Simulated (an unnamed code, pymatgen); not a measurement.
# Indexing a powder pattern

Radiation: X-rays of λ = 0.7749 Å. One phase. It contains Sr, Cr and H.

Calculated pattern (pymatgen): kinematic powder X-ray diffraction, neutral independent atoms without anomalous dispersion, Lorentz-polarisation factor of an unpolarised beam without monochromator, isotropic B of 1.28 Å² (Sr), 1.43 Å² (Cr) and 2.24 Å² (H). In this Laue class inequivalent planes fall at the same angle; a line is named by one strong member, which may differ between radiations. Listed are lines of intensity 0.1 or more between 0° and 45°.

```csv
2θ (°),d (Å),I
8.172,5.4374,1.7
13.749,3.2370,3.8
16.015,2.7814,100.0
16.387,2.7187,27.6
21.452,2.0818,5.0
23.930,1.8689,28.0
25.327,1.7674,0.2
27.701,1.6185,0.7
28.363,1.5814,16.5
28.928,1.5512,15.1
29.142,1.5401,25.4
32.353,1.3907,1.4
33.121,1.3594,2.2
36.015,1.2533,1.9
36.925,1.2235,0.6
37.440,1.2072,5.5
37.883,1.1936,10.4
40.641,1.1157,1.2
41.274,1.0993,5.0
42.088,1.0790,2.9
43.705,1.0409,0.8
44.154,1.0309,2.5
44.925,1.0141,4.7
```

**Task.** Index the lines, give the cell and say what the absences tell of the space group.

A cell with hexagonal axes accounts for every line: 1/d² = 4(h² + hk + k²)/(3a²) + l²/c². Least squares over the listed lines gives 4/(3a²) = 0.095438 and 1/c² = 0.033823 Å⁻².

| 2θ (°) | 1/d² obs | hkl | 1/d² calc |
| --- | --- | --- | --- |
| 8.172 | 0.03382 | 001 | 0.03382 |
| 13.749 | 0.09544 | 100 | 0.09544 |
| 16.015 | 0.12927 | 011 | 0.12926 |
| 16.387 | 0.13530 | 002 | 0.13529 |
| 21.452 | 0.23074 | 102 | 0.23073 |
| 23.930 | 0.28630 | 110 | 0.28631 |
| 25.327 | 0.32015 | 111 | 0.32014 |
| 27.701 | 0.38175 | 200 | 0.38175 |
| 28.363 | 0.39984 | 013 | 0.39985 |
| 28.928 | 0.41558 | 201 | 0.41557 |
| 29.142 | 0.42162 | 112 | 0.42161 |
| 32.353 | 0.51704 | 022 | 0.51704 |
| 33.121 | 0.54118 | 004 | 0.54118 |
| 36.015 | 0.63662 | 104 | 0.63661 |
| 36.925 | 0.66807 | 210 | 0.66806 |
| 37.440 | 0.68616 | 203 | 0.68616 |
| 37.883 | 0.70190 | 211 | 0.70189 |
| 40.641 | 0.80335 | 212 | 0.80336 |

(The table shows the first 18 lines; the rest index alike.) Cell: a = 3.7377 Å, c = 5.4374 Å; volume 65.8 Å³.

In the true structure no condition holds for general hkl: the lattice is primitive. The space group sets no further condition on zones or rows. Absences alone leave P3, P-3, P312, P321, P3m1, P31m, P-31m, P-3m1, P6, P-6, P6/m, P622, P6mm, P-6m2, P-62m and P6/mmm; intensities must choose among them.

The lines alone don't give the cell's content. In the model, 1 formula unit of SrCr2H2 fills the cell, 13.2 Å³ a site, density 4.89 g/cm³.

The structure behind the pattern is SrCr2H2 in P-3m1 (no. 164):

| site | atom | x | y | z |
| --- | --- | --- | --- | --- |
| 1a | Sr | 0 | 0 | 0 |
| 2d | Cr | 2/3 | 1/3 | 0.5266 |
| 2d | H | 2/3 | 1/3 | 0.8262 |

A made-up structure: cell and coordinates come from a PBEsol relaxation of a made-up starting structure.

Wall times of the underlying runs (SrCr2H2), all on 4 threads of Intel Xeon Platinum 8375C at 2.90GHz (Ice Lake), shared host:

| program | run | level | atoms | k-mesh | cutoff | wall time |
| --- | --- | --- | --- | --- | --- | --- |
| pymatgen | X-ray powder pattern | – | – | – | – | 2.3 s |
| unnamed code | cell relaxation | PBEsol, spin-polarised | 5 | 7×7×6 | 420 eV | 48 s |

[Logs are printed without paths, hosts, clocks, repeated set-up lines and the standing remarks that a program may print on its own settings, such as how far it seeks lower states.]

[A formula made up here can match a known compound.]
